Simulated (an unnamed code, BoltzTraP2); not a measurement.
# Strain and the band edges of TlAgF2 (invented, alpha-NaFeO2 type)

What does a small strain do to the gap and valleys of TlAgF2 (invented, alpha-NaFeO2 type)? The cell was relaxed beforehand at this level; its volume lies 17.4 % under that of the starting entry.

Calculated with the unnamed code; DFT LDA, scalar-relativistic, plane waves, PAW.

**1. The structure**

The structure is trigonal, space group R-3m (No. 166). The conventional cell has a = 3.883 Å, b = 3.883 Å, c = 14.221 Å, α = 90.00°, β = 90.00°, γ = 120.00°. Nearest to Ag lie 6 F at 2.42 Å. Tl has 6 F at 2.68 Å nearest. F has 3 Ag at 2.42 Å nearest. Farther neighbours and most contacts between anions are not listed.

**2. Tighter thresholds**

The runs that follow take small differences, which need a base closer to rest than an ordinary relaxation gives.

Contents of input.yaml:

```yaml
crystal:
  lattice:
    - [1.9414054791, 1.1208709759, 4.7401926331]
    - [-1.9414054791, 1.1208709759, 4.7401926331]
    - [0.0, -2.2417419519, 4.7401926331]
  atoms:
    - { symbol: Ag, position: [1.0, 0.0, 0.0] }
    - { symbol: Tl, position: [0.5, 0.5, 0.5] }
    - { symbol: F, position: [0.2700600053, 0.2700600053, 0.2700600053] }
    - { symbol: F, position: [0.7299399947, 0.7299399947, 0.7299399947] }
kpoints:
  mp_grid: { grid: [9, 9, 9] }
hamiltonian:
  xc: lda
scf:
  occupations: { method: fixed }
output:
  forces: true
  stress: true
  eigenvalues: true
relax:
  adjacent_minimum: "off"
  f_tol: 0.001
  max_steps: 60
  cell: { stress_tol: 0.01 }
```

Run with:

```
dft run input.yaml --threads 2 --pin off --max-ram 5120MiB --backend cpu --events-out ev --progress --plain --runs-dir out
```

Numbers of over 12 decimals in the logs are rounded to 6 here.

What it wrote:

```text
Engine: dft, x86_64-unknown-linux-gnu
Pseudopotentials: kind: paw
Pseudopotential: Ag, paw, valence charge 19, recommended cutoff 420 eV (normal), Ag.paw
Pseudopotential: Tl, paw, valence charge 13, recommended cutoff 420 eV (normal), Tl.paw
Pseudopotential: F, paw, valence charge 7, recommended cutoff 420 eV (normal), F.paw
Functional definition: SPW92
  exchange = slater_x
  correlation = pw_c
[...]
cell:  # Å, volume = 61.8660 Å³
    - [1.942207, 1.121334, 4.734460]
    - [-1.942207, 1.121334, 4.734460]
    - [0, -2.242667, 4.734460]
  atoms:
    - { symbol: Ag, position: [1.0, 1.1102230246251565e-16, 5.551115123125783e-17] }
    - { symbol: Tl, position: [0.5, 0.5, 0.500000] }
    - { symbol: F, position: [0.270087, 0.270087, 0.270087] }
    - { symbol: F, position: [0.729913, 0.729913, 0.729913] }
[key lines of the parts left out:]
SCF converged after 5 iterations
Free energy (F): -20191.522833 eV
Fermi energy:    8.984884 eV
P = ⅓ Tr σ = 0.0025 GPa (0.025 kbar)
```

It took 21 s on 2 threads of AMD EPYC 7R43, shared host; peak memory 0.48 GiB.

Relaxation path:

| step | energy less that of the first step (eV) | largest force component (eV/Å) | pressure (GPa) | volume (Å³) |
| --- | --- | --- | --- | --- |
| 1 | 0.0000 | 0.0003 | 0.00 | 61.89 |
| 2 | 0.0000 | 0.0002 | 0.00 | 61.88 |
| 3 | -0.0001 | 0.0008 | -0.01 | 61.88 |
| 4 | -0.0001 | 0.0001 | 0.01 | 61.87 |
| 5* | 0.0000 | 0.0001 | 0.00 | 61.87 |

Relaxation steps marked * repeat the geometry before them on a plane-wave basis chosen anew for their cell, so energy and pressure can jump there.

The run keeps the 12 symmetry operations that it works with, so distortions that break them were not tested.

| conventional cell, symmetrised | before | after | change |
| --- | --- | --- | --- |
| a (Å) | 3.883 | 3.884 | +0.0 % |
| b (Å) | 3.883 | 3.884 | +0.0 % |
| c (Å) | 14.221 | 14.203 | -0.1 % |
| volume (Å³/atom) | 15.47 | 15.47 | -0.0 % |

This step gave:

```
free energy                         : -20191.5228 eV
pressure                            : 0.002494 GPa
energy per atom                     : -5047.8807 eV
volume per atom                     : 15.47 Å³
VBM k                               : 0.3333, 0.3333, -0.4444
CBM k                               : 0.4444, 0.4444, 0.4444
gap on the ground-state mesh        : 1.068 eV
direct gap on the ground-state mesh : 1.256 eV
```

The cell shrank by 0.0 % in volume.

**3. Effective masses**

The curvature is taken from levels at small steps around each extremum, in 13 directions and at two step lengths.

Contents of input.yaml:

```yaml
crystal:
  lattice:
    - [1.9422069662, 1.1213337148, 4.7344603617]
    - [-1.9422069662, 1.1213337148, 4.7344603617]
    - [0.0, -2.2426674296, 4.7344603617]
  atoms:
    - { symbol: Ag, position: [1.0, 0.0, 0.0] }
    - { symbol: Tl, position: [0.5, 0.5, 0.5] }
    - { symbol: F, position: [0.2700866875, 0.2700866875, 0.2700866875] }
    - { symbol: F, position: [0.7299133125, 0.7299133125, 0.7299133125] }
kpoints:
  mp_grid: { grid: [9, 9, 9] }
hamiltonian:
  xc: lda
scf:
  occupations: { method: gaussian, width: 0.01 }
  n_extra_bands: 10
output:
  eigenvalues: true
  eigenstates:
    kpoints:
      - [-0.5, -0.5, -0.5]
      - [-0.497527105, -0.502472895, -0.5]
      - [-0.498572274, -0.498572274, -0.502855453]
      - [-0.493971898, -0.493971898, -0.493971898]
      - [-0.497241844, -0.500739046, -0.50201911]
      - [-0.499260954, -0.502758156, -0.49798089]
      - [-0.493988887, -0.497486089, -0.495737488]
      - [-0.502513911, -0.506011113, -0.504262512]
      [... 151 more points cut here ...]
checkpoint:
  read: start.run
  write: ck
  compress: false
  write_wavefunctions: false
  write_every: 100000
```

What it wrote:

```text
[...]
Crystal: 4 atoms, lattice volume = 61.866 Å³
Basis set: ecut = 420 eV, 1233 PW (Γ)
Bands: 33, of which v1, the nominal top of the filled ones, is band 23 counted from 1 (22 counted from 0)
Symmetry: 12 space group operations
[...]
k-points: 85 of 729
[...]
--- Band table (eV; the first three rows and the last of 85) ---
  k-point 0: bands = [... 19 lower, 7.1042, 7.6862, 8.8606, 8.8606, 12.2799, 14.8097, 16.3296, 16.3296, ... 6 higher]
  k-point 1: bands = [... 19 lower, 7.1690, 7.6528, 8.6877, 8.8063, 12.5195, 14.1793, 16.3775, 16.5590, ... 6 higher]
  k-point 2: bands = [... 19 lower, 7.2727, 7.5791, 8.5456, 8.6860, 12.6994, 13.6346, 16.4396, 16.7367, ... 6 higher]
  k-point 84: bands = [... 19 lower, 7.2968, 7.6976, 8.7697, 8.8962, 10.3159, 16.2535, 17.4643, 18.7632, ... 6 higher]
[key lines of the parts left out:]
SCF converged after 6 iterations
Free energy (F): -20191.522833 eV
Fermi energy:    9.519180 eV
```

It took 8.8 s on 2 threads; peak memory 0.48 GiB; 17 s of CPU time.

This step gave:

| Quantity | Value |
| --- | --- |
| gap | 0.994 eV |
| least direct gap at the extrema | 1.185 eV |

Principal masses from central differences at 0.008 and 0.03 1/Å; none where several bands meet, where no mass tensor could be fitted or where the gap at the point is too small for a parabola. Band extrema:

| band | point | k1 | k2 | k3 | valleys in the zone | degeneracy | E - E_VBM (eV) | direct gap there (eV) | m1 (m_e) | m2 (m_e) | m3 (m_e) | DOS mass of one valley (m_e) | conductivity mass (m_e) | non-parabolicity (1/eV) |
| --- | --- | --- | --- | --- | --- | --- | --- | --- | --- | --- | --- | --- | --- | --- |
| conduction | T | -0.5 | -0.5 | -0.5 | 1 | 1 | 0.994 | 1.185 | 0.276 | 0.481 | 0.481 | 0.4 | 0.385 | - |
| valence | (0.35,0.35,0.57) | 0.3469 | 0.3469 | -0.4297 | 6 | 1 | 0 | 2.296 | 0.682 | 1.66 | 3.02 | 1.51 | 1.25 | - |
| valence | Γ-S_0 0.68 | 0 | 0.24 | -0.24 | 6 | 1 | -0.0167 | 3.24 | 0.925 | 0.992 | 3.32 | 1.45 | 1.25 | - |

The refined gap is 0.994 eV, 74 meV under the value on the ground-state mesh, which misses an extremum. Spin–orbit coupling is left out, and with these heavy atoms it can move the edges and change the masses.

**4. Strained cell: uniform, +0.5 %**

Uniform scaling of the cell gives the volume potentials and the stiffness against it.

The cell differs from the one that the last finished run ended in (a 5.239 → 5.265 Å, b 5.239 → 5.265 Å, c 5.239 → 5.265 Å).

Contents of input.yaml:

```yaml
crystal:
  lattice:
    - [1.9519180011, 1.1269403833, 4.7581326635]
    - [-1.9519180011, 1.1269403833, 4.7581326635]
    - [0.0, -2.2538807667, 4.7581326635]
  atoms:
    - { symbol: Ag, position: [1.0, 0.0, 0.0] }
    - { symbol: Tl, position: [0.5, 0.5, 0.5] }
    - { symbol: F, position: [0.2700866875, 0.2700866875, 0.2700866875] }
    - { symbol: F, position: [0.7299133125, 0.7299133125, 0.7299133125] }
kpoints:
  mp_grid: { grid: [6, 6, 6] }
hamiltonian:
  xc: lda
scf:
  occupations: { method: gaussian, width: 0.01 }
  n_extra_bands: 7
output:
  forces: true
  stress: true
  eigenvalues: true
  eigenstates:
    kpoints:
      - [0.5, 0.5, 0.5]
      - [-0.346946072, -0.346946072, 0.429728584]
      - [-0.346946072, 0.429728584, -0.346946072]
      - [0.429728584, -0.346946072, -0.346946072]
  write_potential: true
  volumetric_format: npy
relax:
  adjacent_minimum: "off"
  f_tol: 0.002
  max_steps: 30
```

What it wrote:

```text
[...]
--- Relaxed structure (2 steps of the walk, 2 accepted, 0 SCFs on fresh bases) ---
  F+E_penalty+E_count = -20191.51940742 eV   max|allowed force component| = 1.669e-4 eV/Å
  atoms:
    - { symbol: Ag, position: [1.0, -5.551115123125783e-17, -5.551115123125783e-17] }
    - { symbol: Tl, position: [0.500000, 0.500000, 0.500000] }
    - { symbol: F, position: [0.270018, 0.270018, 0.270018] }
    - { symbol: F, position: [0.729982, 0.729982, 0.729982] }
[key lines of the parts left out:]
SCF converged after 6 iterations
Free energy (F): -20191.519407 eV
Fermi energy:    9.197628 eV
P = ⅓ Tr σ = -1.1264 GPa (-11.264 kbar)
```

Elapsed: 5 s, on 2 threads; peak memory 0.42 GiB; 9.4 s of CPU time.

Hardly anything moved in the relaxation; the energy changed by under 0.2 meV an atom.

From the run's Fermi level; bands 1 to 23 are filled. Levels at the listed points:

| k1 | k2 | k3 | band 21 (eV) | band 22 (eV) | band 23 (eV) | band 24 (eV) | band 25 (eV) | band 26 (eV) |
| --- | --- | --- | --- | --- | --- | --- | --- | --- |
| 0.5 | 0.5 | 0.5 | -1.53 | -0.6619 | -0.6619 | 0.5288 | 8.162 | 8.162 |
| -0.3469 | -0.3469 | 0.4297 | -2.061 | -0.7372 | -0.4778 | 1.815 | 4.716 | 7.5 |
| -0.3469 | 0.4297 | -0.3469 | -2.061 | -0.7372 | -0.4778 | 1.815 | 4.716 | 7.5 |
| 0.4297 | -0.3469 | -0.3469 | -2.061 | -0.7372 | -0.4778 | 1.815 | 4.716 | 7.5 |

The pressure is -1.13 GPa.

**5. Strained cell: uniform, -0.5 %**

The same strain reversed: the difference of the two runs gives the linear term.

The cell differs from the one that the last finished run ended in (a 5.265 → 5.213 Å, b 5.265 → 5.213 Å, c 5.265 → 5.213 Å).

Changes to input.yaml since step 4:

```diff
@@ -2,5 +2,5 @@
   lattice:
-    - [1.9519180011, 1.1269403833, 4.7581326635]
-    - [-1.9519180011, 1.1269403833, 4.7581326635]
-    - [0.0, -2.2538807667, 4.7581326635]
+    - [1.9324959314, 1.1157270462, 4.7107880599]
+    - [-1.9324959314, 1.1157270462, 4.7107880599]
+    - [0.0, -2.2314540924, 4.7107880599]
   atoms:
```

What it wrote:

```text
[...]
Crystal: 4 atoms, lattice volume = 60.943 Å³
Basis set: ecut = 420 eV, 1209 PW (Γ)
Bands: 30, of which v1, the nominal top of the filled ones, is band 23 counted from 1 (22 counted from 0)
Symmetry: 12 space group operations
[...]
k-points: 32 of 216
[...]
--- Relaxed structure (2 steps of the walk, 2 accepted, 0 SCFs on fresh bases) ---
  F+E_penalty+E_count = -20191.51914672 eV   max|allowed force component| = 7.322e-5 eV/Å
  atoms:
    - { symbol: Ag, position: [1.0, 5.551115123125783e-17, 0.0] }
    - { symbol: Tl, position: [0.5, 0.5, 0.5] }
    - { symbol: F, position: [0.270131, 0.270131, 0.270131] }
    - { symbol: F, position: [0.729869, 0.729869, 0.729869] }
[key lines of the parts left out:]
SCF converged after 6 iterations
Free energy (F): -20191.519147 eV
Fermi energy:    9.721375 eV
P = ⅓ Tr σ = 1.2385 GPa (12.385 kbar)
```

The job ended after 4.2 s (2 threads; peak memory 0.42 GiB).

No atom moved by 0.005 Å in the relaxation.

From the run's Fermi level; bands 1 to 23 are filled. Levels at the listed points:

| k1 | k2 | k3 | band 21 (eV) | band 22 (eV) | band 23 (eV) | band 24 (eV) | band 25 (eV) | band 26 (eV) |
| --- | --- | --- | --- | --- | --- | --- | --- | --- |
| 0.5 | 0.5 | 0.5 | -1.558 | -0.6612 | -0.6612 | 0.5193 | 8.317 | 8.317 |
| -0.3469 | -0.3469 | 0.4297 | -2.114 | -0.7394 | -0.462 | 1.836 | 4.774 | 7.624 |
| -0.3469 | 0.4297 | -0.3469 | -2.114 | -0.7394 | -0.462 | 1.836 | 4.774 | 7.624 |
| 0.4297 | -0.3469 | -0.3469 | -2.114 | -0.7394 | -0.462 | 1.836 | 4.774 | 7.624 |

The pressure is 1.24 GPa.

**6. Strained cell: along x, +0.5 %**

A stretch along x gives the potentials and stresses for that axis.

Changes to input.yaml since step 5:

```diff
@@ -2,5 +2,5 @@
   lattice:
-    - [1.9324959314, 1.1157270462, 4.7107880599]
-    - [-1.9324959314, 1.1157270462, 4.7107880599]
-    - [0.0, -2.2314540924, 4.7107880599]
+    - [1.9519180011, 1.1213337148, 4.7344603617]
+    - [-1.9519180011, 1.1213337148, 4.7344603617]
+    - [0.0, -2.2426674296, 4.7344603617]
   atoms:
```

What it wrote:

```text
[...]
Crystal: 4 atoms, lattice volume = 62.175 Å³
Basis set: ecut = 420 eV, 1233 PW (Γ)
Bands: 30, of which v1, the nominal top of the filled ones, is band 23 counted from 1 (22 counted from 0)
Symmetry: 4 space group operations
[...]
k-points: 68 of 216
[...]
--- Relaxed structure (3 steps of the walk, 3 accepted, 0 SCFs on fresh bases) ---
  F+E_penalty+E_count = -20191.52210666 eV   max|allowed force component| = 1.890e-3 eV/Å
  atoms:
    - { symbol: Ag, position: [1.0, 0.0, -5.551115123125783e-17] }
    - { symbol: Tl, position: [0.500000, 0.500000, 0.500000] }
    - { symbol: F, position: [0.269267, 0.269267, 0.271660] }
    - { symbol: F, position: [0.730733, 0.730733, 0.728340] }
[key lines of the parts left out:]
SCF converged after 6 iterations
Free energy (F): -20191.522107 eV
Fermi energy:    9.376260 eV
P = ⅓ Tr σ = -0.4244 GPa (-4.244 kbar)
```

The job ended after 13 s (2 threads; peak memory 0.47 GiB; 25 s of CPU time).

The steps of the relaxation:

| step | energy less that of the first step (eV) | largest force component (eV/Å) |
| --- | --- | --- |
| 1 | 0.0000 | 0.0099 |
| 2 | 0.0000 | 0.0068 |
| 3 | -0.0001 | 0.0019 |

Forces are held to the 4 operations that the run works with; a distortion that breaks them can't arise in this run.

The relaxed structure:

```
Ag Tl F
1.0
     1.95192    1.12133    4.73446
    -1.95192    1.12133    4.73446
     0.00000   -2.24267    4.73446
Ag Tl F
1 1 2
Direct
  0.00000 0.00000 0.00000
  0.50000 0.50000 0.50000
  0.26927 0.26927 0.27166
  0.73073 0.73073 0.72834
```

From the run's Fermi level; bands 1 to 23 are filled. Levels at the listed points:

| k1 | k2 | k3 | band 21 (eV) | band 22 (eV) | band 23 (eV) | band 24 (eV) | band 25 (eV) | band 26 (eV) |
| --- | --- | --- | --- | --- | --- | --- | --- | --- |
| 0.5 | 0.5 | 0.5 | -1.542 | -0.688 | -0.6624 | 0.519 | 8.178 | 8.211 |
| -0.3469 | -0.3469 | 0.4297 | -2.087 | -0.7695 | -0.4682 | 1.818 | 4.726 | 7.498 |
| -0.3469 | 0.4297 | -0.3469 | -2.088 | -0.7427 | -0.4919 | 1.812 | 4.721 | 7.541 |
| 0.4297 | -0.3469 | -0.3469 | -2.088 | -0.7427 | -0.4919 | 1.812 | 4.721 | 7.541 |

**7. Strained cell: along x, -0.5 %**

The opposite sign, so that central differences cancel the even orders.

Changes to input.yaml since step 6:

```diff
@@ -2,4 +2,4 @@
   lattice:
-    - [1.9519180011, 1.1213337148, 4.7344603617]
-    - [-1.9519180011, 1.1213337148, 4.7344603617]
+    - [1.9324959314, 1.1213337148, 4.7344603617]
+    - [-1.9324959314, 1.1213337148, 4.7344603617]
     - [0.0, -2.2426674296, 4.7344603617]
```

What it wrote:

```text
[...]
Crystal: 4 atoms, lattice volume = 61.557 Å³
Basis set: ecut = 420 eV, 1209 PW (Γ)
Bands: 30, of which v1, the nominal top of the filled ones, is band 23 counted from 1 (22 counted from 0)
Symmetry: 4 space group operations
[...]
k-points: 68 of 216
[...]
--- Relaxed structure (3 steps of the walk, 3 accepted, 0 SCFs on fresh bases) ---
  F+E_penalty+E_count = -20191.52210986 eV   max|allowed force component| = 1.770e-3 eV/Å
  atoms:
    - { symbol: Ag, position: [1.0, 0.0, -5.551115123125783e-17] }
    - { symbol: Tl, position: [0.500000, 0.500000, 0.500000] }
    - { symbol: F, position: [0.270813, 0.270813, 0.268614] }
    - { symbol: F, position: [0.729187, 0.729187, 0.731386] }
[key lines of the parts left out:]
SCF converged after 6 iterations
Free energy (F): -20191.522110 eV
Fermi energy:    9.552616 eV
P = ⅓ Tr σ = 0.4552 GPa (4.552 kbar)
```

Run time: 10 s. Hardware: 2 threads; peak memory 0.46 GiB; 19 s of CPU time.

No atom moved by 0.005 Å in the relaxation.

From the run's Fermi level; bands 1 to 23 are filled. Levels at the listed points:

| k1 | k2 | k3 | band 21 (eV) | band 22 (eV) | band 23 (eV) | band 24 (eV) | band 25 (eV) | band 26 (eV) |
| --- | --- | --- | --- | --- | --- | --- | --- | --- |
| 0.5 | 0.5 | 0.5 | -1.562 | -0.6754 | -0.6498 | 0.5149 | 8.251 | 8.287 |
| -0.3469 | -0.3469 | 0.4297 | -2.103 | -0.7219 | -0.4863 | 1.819 | 4.749 | 7.613 |
| -0.3469 | 0.4297 | -0.3469 | -2.101 | -0.749 | -0.4619 | 1.825 | 4.755 | 7.567 |
| 0.4297 | -0.3469 | -0.3469 | -2.101 | -0.749 | -0.4619 | 1.825 | 4.755 | 7.567 |

**8. Strained cell: along z, +0.5 %**

A stretch along z gives the potentials and stresses for that axis.

The cell differs from the one that the last finished run ended in (a 5.235 → 5.260 Å, b 5.235 → 5.260 Å, c 5.239 → 5.260 Å).

Changes to input.yaml since step 7:

```diff
@@ -2,5 +2,5 @@
   lattice:
-    - [1.9324959314, 1.1213337148, 4.7344603617]
-    - [-1.9324959314, 1.1213337148, 4.7344603617]
-    - [0.0, -2.2426674296, 4.7344603617]
+    - [1.9422069662, 1.1213337148, 4.7581326635]
+    - [-1.9422069662, 1.1213337148, 4.7581326635]
+    - [0.0, -2.2426674296, 4.7581326635]
   atoms:
```

What it wrote:

```text
[...]
Crystal: 4 atoms, lattice volume = 62.175 Å³
Basis set: ecut = 420 eV, 1233 PW (Γ)
Bands: 30, of which v1, the nominal top of the filled ones, is band 23 counted from 1 (22 counted from 0)
Symmetry: 12 space group operations
[...]
k-points: 32 of 216
[...]
--- Relaxed structure (2 steps of the walk, 2 accepted, 0 SCFs on fresh bases) ---
  F+E_penalty+E_count = -20191.52236893 eV   max|allowed force component| = 2.413e-4 eV/Å
  atoms:
    - { symbol: Ag, position: [1.0, 1.1102230246251565e-16, -5.551115123125783e-17] }
    - { symbol: Tl, position: [0.500000, 0.500000, 0.500000] }
    - { symbol: F, position: [0.269963, 0.269963, 0.269963] }
    - { symbol: F, position: [0.730037, 0.730037, 0.730037] }
[key lines of the parts left out:]
SCF converged after 6 iterations
Free energy (F): -20191.522369 eV
Fermi energy:    9.374805 eV
P = ⅓ Tr σ = -0.2908 GPa (-2.908 kbar)
```

It took 5.4 s on 2 threads; peak memory 0.43 GiB; 10 s of CPU time.

From the run's Fermi level; bands 1 to 23 are filled. Levels at the listed points:

| k1 | k2 | k3 | band 21 (eV) | band 22 (eV) | band 23 (eV) | band 24 (eV) | band 25 (eV) | band 26 (eV) |
| --- | --- | --- | --- | --- | --- | --- | --- | --- |
| 0.5 | 0.5 | 0.5 | -1.553 | -0.6555 | -0.6555 | 0.5202 | 8.233 | 8.233 |
| -0.3469 | -0.3469 | 0.4297 | -2.078 | -0.7312 | -0.4677 | 1.819 | 4.745 | 7.554 |
| -0.3469 | 0.4297 | -0.3469 | -2.078 | -0.7312 | -0.4677 | 1.819 | 4.745 | 7.554 |
| 0.4297 | -0.3469 | -0.3469 | -2.078 | -0.7312 | -0.4677 | 1.819 | 4.745 | 7.554 |

(Part 1 of 2 ends here.)

[Launcher and loader lines and one remark on files are left out of these logs.]

[Logs are printed without paths, hosts, clocks, repeated set-up lines and the standing remarks that a program may print on its own settings, such as how far it seeks lower states.]

[Hosts, paths, dates, database ids (printed as entryN), source tags and the programs' standing remarks are cut or masked in the printed files.]
